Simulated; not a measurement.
# Calculated records

Some values are withheld and marked by numbers in brackets.

```
! title: The 1T-ZnF2 bilayer (AA) under a gate
! method: plane-wave DFT, PBE-D3(BJ), built-in PAW (and 2 further levels or steps)
! program: unnamed code
! settings of one run: cutoff 420 eV, 48×48×1 k-mesh, Fermi-Dirac occupations, smearing width 0.05 eV, 2 layers, stack 1T-ZnF2 bilayer (AA), gates one, above, added electrons 0, PAW set soft 2, distance from the layer to a gate 6 Å
! cost: 11 runs, 25 min in all on 4 threads of Arm Neoverse V1, shared host (the runs of this entry)
! notes: The program’s warnings: xc potential rough in thin density.
! gap with uncharged gates: 4.28 eV
! gate voltage at 11×10¹³ holes per cm²: [1]
! gate voltage at 6×10¹³ electrons per cm²: +8.37 V
! total capacitance near 9×10¹³ holes per cm²: 1.54 µF/cm²
CELL_PARAMETERS angstrom
3.16080 0.00000 0.00000
-1.58040 2.73733 0.00000
0.00000 0.00000 43.22844
ATOMIC_POSITIONS crystal
F 0.66667 0.33333 0.42565
Zn 0.00000 0.00000 0.44844
F 0.33333 0.66667 0.47110
F 0.66667 0.33333 0.52890
Zn 0.00000 0.00000 0.55156
F 0.33333 0.66667 0.57435
```

Q: Give the missing entries.

[1] gate voltage at 11×10¹³ holes per cm² (1T-ZnF2 bilayer, AA): -13.59 V. Putting 11×10¹³ holes per cm² on the layer takes -13.59 V on the gate; how far the Fermi level moves against the bands is taken for single layers without spin and with an even electron count alone.

[Logs are printed without paths, hosts, clocks, repeated set-up lines and the standing remarks that a program may print on its own settings, such as how far it seeks lower states.]

[Hosts, paths, dates, database ids (printed as entryN), source tags and the programs' standing remarks are cut or masked in the printed files.]

[Maps of the electrostatic potential energy from the program leave out the sawtooth potential of an applied field or a dipole correction, so their vacuum need not be flat; planar profiles and work functions include it.]
